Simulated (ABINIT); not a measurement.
# Beyond one shot: LiF (Griceite)

Wanted: G0W0 and self-consistent gaps of LiF (Griceite), with the cost of the cycles.

Method: LDA and many-body steps on it, plane waves, in ABINIT 10.8.3.

Most raw output is cut from this account.

## (1) The structure

The structure is cubic, space group Fm-3m (No. 225). Conventional cell: a = 4.028 Å, b = 4.028 Å, c = 4.028 Å, α = 90.00°, β = 90.00°, γ = 90.00°. Nearest to Li lie 6 F at 2.01 Å. Nearest to F lie 6 Li at 2.01 Å. Farther neighbours and most contacts between anions are not listed.

The cell and positions come from the Crystallography Open Database and are kept as given unless a step says otherwise.

## (2) Empty states on the mesh, 6×6×6 mesh, 28 bands

This step: ABINIT 10.8.3; DFT, LDA, plane waves, norm-conserving pseudopotentials.

The sums over transitions need many empty states on a uniform mesh; this step solves for them.

Contents of run.abi:

```
acell 3*1.0 Angstrom
rprim 
  0.000000000000 2.014000000000 2.014000000000
  2.014000000000 0.000000000000 2.014000000000
  2.014000000000 2.014000000000 -0.000000000000
ntypat 2
znucl 3 9
natom 2
typat 1 2
xred 
  0.000000000000 0.000000000000 0.000000000000
  0.500000000000 0.500000000000 0.500000000000
pp_dirpath "pseudos"
pseudos "Li.upf, F.upf"
ecut 36
ngkpt 6 6 6
nshiftk 1
shiftk 0 0 0
kptopt 1
chksymbreak 0
iscf -2
irdden 1
istwfk *1
nband 28
nbdbuf 4
tolwfr 1e-09
nstep 60
prtvol 0
indata_prefix "in"
outdata_prefix "out"
tmpdata_prefix "tmp"
```

Launch:

```bash
$ OMP_NUM_THREADS=1 mpirun -n 4 abinit run.abi > log
```

The job ended after 2.9 s (4 MPI ranks of Arm Neoverse V2, shared host; peak memory 0.07 GiB).

This step gave:

```yaml
gap: 8.864 eV
k_of_the_valence_top: 0, 0, 0
k_of_the_conduction_bottom: 0, 0, 0
least_direct_gap: 8.864 eV
k_points_computed: 16
lowest_point_of_the_top_converged_band_above_the_valence_top: 57.3349 eV
```

On this mesh the gap is 8.864 eV.

The density comes from a self-consistent run that is not shown.

## (3) Screening, 6×6×6 mesh, 24 bands, screening to 130.6 eV

The RPA dielectric matrix is built and inverted for each q.

This step: RPA screening on LDA, plane waves, norm-conserving pseudopotentials.

run.abi, as its differences from that of step 2:

```diff
@@ -20,10 +20,11 @@
 chksymbreak 0
-iscf -2
-irdden 1
 istwfk *1
-nband 28
-nbdbuf 4
-tolwfr 1e-09
-nstep 60
-prtvol 0
+occopt 1
+irdwfk 1
+optdriver 3
+nband 24
+ecuteps 4.8
+inclvkb 2
+awtr 1
+symchi 1
 indata_prefix "in"
```

Run time: 3.7 s. Hardware: 4 MPI ranks; peak memory 0.36 GiB.

This step gave:

| Property | Result |
| --- | --- |
| ε∞ with local fields, on this mesh, along the program's q direction | 2.021 |
| the same without local fields | 2.113 |
| plasma frequency | 29.05 eV |
| plane waves in the screening matrix | 59 |

Local fields lower ε∞ by 4 %.

## (4) G0W0

The self-energy is evaluated for the states that the input lists, and the levels follow from it, in one-shot runs by the linearised quasiparticle equation.

This step: G0W0 on LDA, plane waves, norm-conserving pseudopotentials.

run.abi, as its differences from that of step 3:

```diff
@@ -23,8 +23,15 @@
 irdwfk 1
-optdriver 3
+optdriver 4
 nband 24
+gwcalctyp 0
+ecutsigx 36
+symsigma 1
+nkptgw 1
+kptgw 
+  0.0000000000 0.0000000000 0.0000000000
+bdgw 
+  3 9
 ecuteps 4.8
-inclvkb 2
-awtr 1
-symchi 1
+irdscr 1
+ppmodel 1
 indata_prefix "in"
```

It took 1.7 s on 4 MPI ranks; peak memory 0.12 GiB.

Numbers from this step:

* G0W0 gap on the points computed: 13.53 eV
* starting gap on the mesh: 8.864 eV
* k of the valence top: 0, 0, 0
* k of the conduction bottom: 0, 0, 0
* Z at the valence top: 0.827
* Z at the conduction bottom: 0.89
* least direct G0W0 gap on the computed points: 13.53 eV

The gap on the mesh goes from 8.86 eV to 13.53 eV, a correction of +4.66 eV.

## (5) evGW0, cycle 1

This step: evGW0 on LDA, plane waves, norm-conserving pseudopotentials.

run.abi, as its differences from that of step 4:

```diff
@@ -25,10 +25,40 @@
 nband 24
-gwcalctyp 0
+gwcalctyp 10
 ecutsigx 36
 symsigma 1
-nkptgw 1
+nkptgw 16
 kptgw 
   0.0000000000 0.0000000000 0.0000000000
+  0.1666666667 0.0000000000 0.0000000000
+  0.3333333333 0.0000000000 0.0000000000
+  0.5000000000 0.0000000000 0.0000000000
+  0.1666666667 0.1666666667 0.0000000000
+  0.3333333333 0.1666666667 0.0000000000
+  0.5000000000 0.1666666667 0.0000000000
+  -0.3333333333 0.1666666667 0.0000000000
+  -0.1666666667 0.1666666667 0.0000000000
+  0.3333333333 0.3333333333 0.0000000000
+  0.5000000000 0.3333333333 0.0000000000
+  -0.3333333333 0.3333333333 0.0000000000
+  0.5000000000 0.5000000000 0.0000000000
+  0.5000000000 0.3333333333 0.1666666667
+  -0.3333333333 0.3333333333 0.1666666667
+  -0.3333333333 0.5000000000 0.1666666667
 bdgw 
-  3 9
+  1 12
+  1 12
+  1 12
+  1 12
+  1 12
+  1 12
+  1 12
+  1 12
+  1 12
+  1 12
+  1 12
+  1 12
+  1 12
+  1 12
+  1 12
+  1 12
 ecuteps 4.8
```

Run time: 23 s. Hardware: 4 MPI ranks; peak memory 0.73 GiB; 92 s of CPU time.

This step gave:

```yaml
quasiparticle_gap_on_the_mesh: 14.31 eV
gap_of_the_density_functional_on_the_mesh: 8.864 eV
k_of_the_valence_top: 0, 0, 0
k_of_the_conduction_bottom: 0, 0, 0
z_at_the_valence_top: 0.827
z_at_the_conduction_bottom: 0.89
least_direct_quasiparticle_gap_on_the_computed_points: 14.31 eV
```

Against G0W0 in ABINIT (6×6×6 mesh, 24 bands, screening to 130.6 eV, Godby-Needs plasmon pole), the gap moves by +0.786 eV. This first cycle still uses the starting levels; it takes the full correction, at all points of the mesh, and its linearised value is 13.529 eV.

## (6) evGW0, cycle 2

The corrected levels of the last cycle go back in.

run.abi, as its differences from that of step 5:

```diff
@@ -66,2 +66,3 @@
 ppmodel 1
+irdqps 1
 indata_prefix "in"
```

Wall time 23 s (4 MPI ranks); peak memory 0.73 GiB.

This step gave:

- quasiparticle gap on the mesh: 14.22 eV
- gap of the density functional on the mesh: 8.864 eV
- k of the valence top: 0, 0, 0
- k of the conduction bottom: 0, 0, 0
- least direct quasiparticle gap on the computed points: 14.22 eV

Against the cycle before, the gap moves by −0.095 eV.

## (7) evGW0, cycle 3

run.abi is that of step 6.

The job ended after 23 s (4 MPI ranks; peak memory 0.73 GiB; 91 s of CPU time).

This step gave:

| Item | Value |
| --- | --- |
| quasiparticle gap on the mesh | 14.21 eV |
| gap of the density functional on the mesh | 8.864 eV |
| k of the valence top | 0, 0, 0 |
| k of the conduction bottom | 0, 0, 0 |
| least direct quasiparticle gap on the computed points | 14.21 eV |

Against the cycle before, the gap moves by −0.005 eV.

## (8) Screening, 6×6×6 mesh, 24 bands, screening to 130.6 eV

This step: RPA screening on LDA, plane waves, norm-conserving pseudopotentials.

Contents of run.abi:

```
acell 3*1.0 Angstrom
rprim 
  0.000000000000 2.014000000000 2.014000000000
  2.014000000000 0.000000000000 2.014000000000
  2.014000000000 2.014000000000 -0.000000000000
ntypat 2
znucl 3 9
natom 2
typat 1 2
xred 
  0.000000000000 0.000000000000 0.000000000000
  0.500000000000 0.500000000000 0.500000000000
pp_dirpath "pseudos"
pseudos "Li.upf, F.upf"
ecut 36
ngkpt 6 6 6
nshiftk 1
shiftk 0 0 0
kptopt 1
chksymbreak 0
istwfk *1
occopt 1
irdwfk 1
optdriver 3
nband 24
ecuteps 4.8
inclvkb 2
awtr 1
symchi 1
gwcalctyp 10
mbpt_sciss 5.904 eV
nqptdm 1
qptdm 
  0 0 0
indata_prefix "in"
outdata_prefix "out"
tmpdata_prefix "tmp"
```

It took 1.6 s on 4 MPI ranks; peak memory 0.1 GiB; 6.3 s of CPU time.

This step gave:

```yaml
eps_infinity_with_local_fields_on_this_mesh_along_the_program_s_q_direction: 1.760
the_same_without_local_fields: 1.819
plasma_frequency: 29.05 eV
plane_waves_in_the_screening_matrix: 59
```

This screening uses the functional's bands under a rigid shift, the mean opening of the cycle before.

## (9) Screening, 6×6×6 mesh, 24 bands, screening to 130.6 eV

This step: RPA screening on LDA from quasiparticle energies, plane waves, norm-conserving pseudopotentials.

run.abi, as its differences from that of step 8:

```diff
@@ -29,7 +29,21 @@
 symchi 1
+irdqps 1
 gwcalctyp 10
-mbpt_sciss 5.904 eV
-nqptdm 1
+nqptdm 15
 qptdm 
-  0 0 0
+  0.1666666667 0.0000000000 0.0000000000
+  0.3333333333 0.0000000000 0.0000000000
+  0.5000000000 0.0000000000 0.0000000000
+  0.1666666667 0.1666666667 0.0000000000
+  0.3333333333 0.1666666667 0.0000000000
+  0.5000000000 0.1666666667 0.0000000000
+  -0.3333333333 0.1666666667 0.0000000000
+  -0.1666666667 0.1666666667 0.0000000000
+  0.3333333333 0.3333333333 0.0000000000
+  0.5000000000 0.3333333333 0.0000000000
+  -0.3333333333 0.3333333333 0.0000000000
+  0.5000000000 0.5000000000 0.0000000000
+  0.5000000000 0.3333333333 0.1666666667
+  -0.3333333333 0.3333333333 0.1666666667
+  -0.3333333333 0.5000000000 0.1666666667
 indata_prefix "in"
```

Contents of mrgscr.stdin:

```
2
merged
q0_SCR
out_SCR
1
```

Launch:

```bash
$ OMP_NUM_THREADS=1 mpirun -n 4 abinit run.abi > log; mrgscr < mrgscr.stdin
```

Run time: 3.6 s. Hardware: 4 MPI ranks; peak memory 0.35 GiB.

This step gave:

```yaml
plasma_frequency: 29.05 eV
plane_waves_in_the_screening_matrix: 59
```

This screening reads the quasiparticle levels of the cycle before.

## (10) evGW, cycle 1

This step: evGW on LDA, plane waves, norm-conserving pseudopotentials.

run.abi, as its differences from that of step 9:

```diff
@@ -23,12 +23,10 @@
 irdwfk 1
-optdriver 3
+optdriver 4
 nband 24
-ecuteps 4.8
-inclvkb 2
-awtr 1
-symchi 1
-irdqps 1
 gwcalctyp 10
-nqptdm 15
-qptdm 
+ecutsigx 36
+symsigma 1
+nkptgw 16
+kptgw 
+  0.0000000000 0.0000000000 0.0000000000
   0.1666666667 0.0000000000 0.0000000000
@@ -48,2 +46,23 @@
   -0.3333333333 0.5000000000 0.1666666667
+bdgw 
+  1 12
+  1 12
+  1 12
+  1 12
+  1 12
+  1 12
+  1 12
+  1 12
+  1 12
+  1 12
+  1 12
+  1 12
+  1 12
+  1 12
+  1 12
+  1 12
+ecuteps 4.8
+irdscr 1
+ppmodel 1
+irdqps 1
 indata_prefix "in"
```

Launch:

```bash
$ OMP_NUM_THREADS=1 mpirun -n 4 abinit run.abi > log
```

Run time: 23 s. Hardware: 4 MPI ranks; peak memory 0.73 GiB.

This step gave:

```
quasiparticle gap on the mesh                         : 15.28 eV
gap of the density functional on the mesh             : 8.864 eV
k of the valence top                                  : 0, 0, 0
k of the conduction bottom                            : 0, 0, 0
least direct quasiparticle gap on the computed points : 15.28 eV
```

Against G0W0 in ABINIT (6×6×6 mesh, 24 bands, screening to 130.6 eV, Godby-Needs plasmon pole), the gap moves by +1.755 eV.

## (11) Screening, 6×6×6 mesh, 24 bands, screening to 130.6 eV

This step: RPA screening on LDA, plane waves, norm-conserving pseudopotentials.

Contents of run.abi:

```
acell 3*1.0 Angstrom
rprim 
  0.000000000000 2.014000000000 2.014000000000
  2.014000000000 0.000000000000 2.014000000000
  2.014000000000 2.014000000000 -0.000000000000
ntypat 2
znucl 3 9
natom 2
typat 1 2
xred 
  0.000000000000 0.000000000000 0.000000000000
  0.500000000000 0.500000000000 0.500000000000
pp_dirpath "pseudos"
pseudos "Li.upf, F.upf"
ecut 36
ngkpt 6 6 6
nshiftk 1
shiftk 0 0 0
kptopt 1
chksymbreak 0
istwfk *1
occopt 1
irdwfk 1
optdriver 3
nband 24
ecuteps 4.8
inclvkb 2
awtr 1
symchi 1
gwcalctyp 10
mbpt_sciss 7.021 eV
nqptdm 1
qptdm 
  0 0 0
indata_prefix "in"
outdata_prefix "out"
tmpdata_prefix "tmp"
```

Run time: 1.6 s. Hardware: 4 MPI ranks; peak memory 0.1 GiB.

Numbers from this step:

```yaml
eps_infinity_with_local_fields_on_this_mesh_along_the_program_s_q_direction: 1.726
the_same_without_local_fields: 1.781
plasma_frequency: 29.05 eV
plane_waves_in_the_screening_matrix: 59
```

This screening uses the functional's bands under a rigid shift, the mean opening of the cycle before.

## (12) Screening, 6×6×6 mesh, 24 bands, screening to 130.6 eV

This step: RPA screening on LDA from quasiparticle energies, plane waves, norm-conserving pseudopotentials.

run.abi, as its differences from that of step 11:

```diff
@@ -29,7 +29,21 @@
 symchi 1
+irdqps 1
 gwcalctyp 10
-mbpt_sciss 7.021 eV
-nqptdm 1
+nqptdm 15
 qptdm 
-  0 0 0
+  0.1666666667 0.0000000000 0.0000000000
+  0.3333333333 0.0000000000 0.0000000000
+  0.5000000000 0.0000000000 0.0000000000
+  0.1666666667 0.1666666667 0.0000000000
+  0.3333333333 0.1666666667 0.0000000000
+  0.5000000000 0.1666666667 0.0000000000
+  -0.3333333333 0.1666666667 0.0000000000
+  -0.1666666667 0.1666666667 0.0000000000
+  0.3333333333 0.3333333333 0.0000000000
+  0.5000000000 0.3333333333 0.0000000000
+  -0.3333333333 0.3333333333 0.0000000000
+  0.5000000000 0.5000000000 0.0000000000
+  0.5000000000 0.3333333333 0.1666666667
+  -0.3333333333 0.3333333333 0.1666666667
+  -0.3333333333 0.5000000000 0.1666666667
 indata_prefix "in"
```

mrgscr.stdin is that of step 9.

Launch:

```bash
$ OMP_NUM_THREADS=1 mpirun -n 4 abinit run.abi > log; mrgscr < mrgscr.stdin
```

Wall time 3.6 s (4 MPI ranks); peak memory 0.35 GiB; 14 s of CPU time.

This step gave:

| Item | Value |
| --- | --- |
| plasma frequency | 29.05 eV |
| plane waves in the screening matrix | 59 |

This screening reads the quasiparticle levels of the cycle before.

## (13) evGW, cycle 2

This step: evGW on LDA, plane waves, norm-conserving pseudopotentials.

run.abi, as its differences from that of step 12:

```diff
@@ -23,12 +23,10 @@
 irdwfk 1
-optdriver 3
+optdriver 4
 nband 24
-ecuteps 4.8
-inclvkb 2
-awtr 1
-symchi 1
-irdqps 1
 gwcalctyp 10
-nqptdm 15
-qptdm 
+ecutsigx 36
+symsigma 1
+nkptgw 16
+kptgw 
+  0.0000000000 0.0000000000 0.0000000000
   0.1666666667 0.0000000000 0.0000000000
@@ -48,2 +46,23 @@
   -0.3333333333 0.5000000000 0.1666666667
+bdgw 
+  1 12
+  1 12
+  1 12
+  1 12
+  1 12
+  1 12
+  1 12
+  1 12
+  1 12
+  1 12
+  1 12
+  1 12
+  1 12
+  1 12
+  1 12
+  1 12
+ecuteps 4.8
+irdscr 1
+ppmodel 1
+irdqps 1
 indata_prefix "in"
```

Launch:

```bash
$ OMP_NUM_THREADS=1 mpirun -n 4 abinit run.abi > log
```

The job ended after 23 s (4 MPI ranks; peak memory 0.73 GiB).

This step gave:

```
quasiparticle gap on the mesh                         : 15.43 eV
gap of the density functional on the mesh             : 8.864 eV
k of the valence top                                  : 0, 0, 0
k of the conduction bottom                            : 0, 0, 0
least direct quasiparticle gap on the computed points : 15.43 eV
```

Against the cycle before, the gap moves by +0.148 eV.

## (14) Screening, 6×6×6 mesh, 24 bands, screening to 130.6 eV

This step: RPA screening on LDA, plane waves, norm-conserving pseudopotentials.

Contents of run.abi:

```
acell 3*1.0 Angstrom
rprim 
  0.000000000000 2.014000000000 2.014000000000
  2.014000000000 0.000000000000 2.014000000000
  2.014000000000 2.014000000000 -0.000000000000
ntypat 2
znucl 3 9
natom 2
typat 1 2
xred 
  0.000000000000 0.000000000000 0.000000000000
  0.500000000000 0.500000000000 0.500000000000
pp_dirpath "pseudos"
pseudos "Li.upf, F.upf"
ecut 36
ngkpt 6 6 6
nshiftk 1
shiftk 0 0 0
kptopt 1
chksymbreak 0
istwfk *1
occopt 1
irdwfk 1
optdriver 3
nband 24
ecuteps 4.8
inclvkb 2
awtr 1
symchi 1
gwcalctyp 10
mbpt_sciss 7.173 eV
nqptdm 1
qptdm 
  0 0 0
indata_prefix "in"
outdata_prefix "out"
tmpdata_prefix "tmp"
```

It took 1.6 s on 4 MPI ranks; peak memory 0.1 GiB.

This step gave:

- ε∞ with local fields, on this mesh, along the program's q direction: 1.722
- the same without local fields: 1.776
- plasma frequency: 29.05 eV
- plane waves in the screening matrix: 59

This screening uses the functional's bands under a rigid shift, the mean opening of the cycle before.

## (15) Screening, 6×6×6 mesh, 24 bands, screening to 130.6 eV

This step: RPA screening on LDA from quasiparticle energies, plane waves, norm-conserving pseudopotentials.

run.abi, as its differences from that of step 14:

```diff
@@ -29,7 +29,21 @@
 symchi 1
+irdqps 1
 gwcalctyp 10
-mbpt_sciss 7.173 eV
-nqptdm 1
+nqptdm 15
 qptdm 
-  0 0 0
+  0.1666666667 0.0000000000 0.0000000000
+  0.3333333333 0.0000000000 0.0000000000
+  0.5000000000 0.0000000000 0.0000000000
+  0.1666666667 0.1666666667 0.0000000000
+  0.3333333333 0.1666666667 0.0000000000
+  0.5000000000 0.1666666667 0.0000000000
+  -0.3333333333 0.1666666667 0.0000000000
+  -0.1666666667 0.1666666667 0.0000000000
+  0.3333333333 0.3333333333 0.0000000000
+  0.5000000000 0.3333333333 0.0000000000
+  -0.3333333333 0.3333333333 0.0000000000
+  0.5000000000 0.5000000000 0.0000000000
+  0.5000000000 0.3333333333 0.1666666667
+  -0.3333333333 0.3333333333 0.1666666667
+  -0.3333333333 0.5000000000 0.1666666667
 indata_prefix "in"
```

mrgscr.stdin is that of step 12.

Launch:

```bash
$ OMP_NUM_THREADS=1 mpirun -n 4 abinit run.abi > log; mrgscr < mrgscr.stdin
```

Elapsed: 3.6 s, on 4 MPI ranks; peak memory 0.35 GiB; 14 s of CPU time.

This step gave:

```yaml
plasma_frequency: 29.05 eV
plane_waves_in_the_screening_matrix: 59
```

This screening reads the quasiparticle levels of the cycle before.

(Part 1 of 2 ends here.)

[Paths, hosts, dates, memory and timing lines, banners, echoed tables and standing remarks are left out of the program output.]

[Logs are printed without paths, hosts, clocks, repeated set-up lines and the standing remarks that a program may print on its own settings, such as how far it seeks lower states.]

[Runs of the session that timed out or met a known fault of the program may be left out.]

[Hosts, paths, dates, database ids (printed as entryN), source tags and the programs' standing remarks are cut or masked in the printed files.]

[G0W0 gaps are taken among the corrected bands and points alone; a level outside them can change the order at an edge.]

[Where the unnamed code stands beside ABINIT at settings called matched, ABINIT's density can come from a denser mesh and the files from another edition; pairs whose starting gaps differed by over 0.03 eV were left out, so agreement reads better than it is.]
